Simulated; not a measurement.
Computed results, one entry a study.

```xyz
40
Lattice="23.756 0.000 0.000 0.000 21.427 0.000 0.000 0.000 4.760" Properties=species:S:1:pos:R:3 subject="InSb wire along [110], 24 atoms a period, H-terminated: bands along the axis" method="DFT PBE, plane waves, PAW; relaxation of a wire's period; PAW set soft_1 (and 1 further level or step)" program="unnamed code" settings_of_one_run="cutoff 420 eV, 1×1×18 k-mesh, Fermi-Dirac occupations, smearing width 0.05 eV, PAW set soft 1" cost="4 runs, 2.8 h in all on 4 threads of Intel Xeon Platinum 8375C at 2.90GHz (Ice Lake), shared host (the runs of this entry)" notes="Values taken over the cell’s volume include its vacuum. Spin-orbit coupling is left out. Spin-orbit coupling is left out, which matters for the bands of heavy atoms." cell_length_pbe="4.760 Å" gap_pbe="0.594 eV"
H     4.189   11.560    0.000
In    4.425    9.825    0.000
Sb    9.426   11.770    0.000
H    10.168    3.207    0.000
H    10.321   17.727    0.000
In   11.116   14.074    0.000
In   11.052    9.412    0.000
Sb   16.020   12.128    0.000
H    16.763   17.864    0.000
In   17.970   14.351    0.000
In   17.492    9.742    0.000
H     5.279   14.118    1.114
H    18.718   14.274    1.563
Sb    6.429   14.075    2.380
Sb    6.016    9.318    2.380
H     6.875    5.498    2.380
H     6.640   18.028    2.380
In    7.710    7.033    2.380
In    7.810   11.464    2.380
In    7.723   16.669    2.380
Sb   12.594    4.941    2.380
Sb   12.724   14.246    2.380
Sb   12.706    9.572    2.380
H    13.274   18.078    2.380
H    13.704    3.629    2.380
In   14.275    7.214    2.380
In   14.381   11.907    2.380
In   14.306   16.669    2.380
Sb   19.135    9.572    2.380
H    20.165    8.206    2.380
H    20.364   10.758    2.380
H    18.718   14.274    3.197
H     5.279   14.118    3.646
H     3.138    8.652    0.000
Sb    9.374    7.121    0.000
Sb    9.312   16.342    0.000
In   10.951    4.763    0.000
Sb   15.918    7.359    0.000
Sb   15.899   16.377    0.000
H    17.032    6.050    0.000
```

[Logs are printed without paths, hosts, clocks, repeated set-up lines and the standing remarks that a program may print on its own settings, such as how far it seeks lower states.]

[Hosts, paths, dates, database ids (printed as entryN), source tags and the programs' standing remarks are cut or masked in the printed files.]
